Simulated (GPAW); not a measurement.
Computed results, one entry a study.

```
! title: 2H-MoOS monolayer: simulated STM images
! method: GPAW, PAW setups; slab in vacuum (and 1 further level or step)
! program: GPAW 26.7.0
! settings of one run: mode pw, cutoff 500 eV, PBE, k mesh (12, 12), fermi-dirac smearing, smearing width 0.05 eV, nbands 160, dipole on, probe 6.8 Å, height 3.5 Å, vac 9 Å, STM (-1.5, 2) V
! cost: 3 runs, 6 min in all on 1 thread of Arm Neoverse V1, shared host (the runs of this entry)
! notes: This run has no spin polarisation, although Mo can carry a moment. The levels nearest the Fermi level on the mesh lie 1.17 eV apart, so the slab is gapped there: the smearing puts the Fermi level inside the gap, and from either face the ionisation energy is the work function plus 0.58 eV. Both are Kohn-Sham levels on the mesh, and semilocal gaps are too small, so the affinity tends to come out too large and the ionisation energy too small. The images are of Tersoff-Hamann type: an s-wave tip, no tip-sample forces, heights closer than in a microscope. The relaxation of atoms and cell ran in a fully periodic cell without the dipole layer, so the atoms of this polar layer felt a small spurious field. The layer’s cell and atoms come from the relaxation; spin-orbit coupling and temperature are left out.
! work function, upper and lower face (Fermi level placed in the gap by the smearing): 6.183 and 4.363 eV
! ionisation energy from the upper face (highest filled level on the mesh): 6.76 eV
! electron affinity from the upper face (lowest empty Kohn-Sham level on the mesh): 5.59 eV
! dipole along the normal: -0.0776 e Å
! corrugation at -1.5 V: 0.240 Å as printed, 0.085 Å or less without short-wave noise
! corrugation at 2 V: 0.0988 Å as printed, 0.031 Å or less without short-wave noise
CELL_PARAMETERS angstrom
2.98274 0.00000 0.00000
-1.49137 2.58313 0.00000
0.00000 0.00000 20.78890
ATOMIC_POSITIONS crystal
S 0.33333 0.66667 0.43292
Mo 0.00000 0.00000 0.51161
O 0.33333 0.66667 0.56708
```

[Logs are printed without paths, hosts, clocks, repeated set-up lines and the standing remarks that a program may print on its own settings, such as how far it seeks lower states.]

[Hosts, paths, dates, database ids (printed as entryN), source tags and the programs' standing remarks are cut or masked in the printed files.]
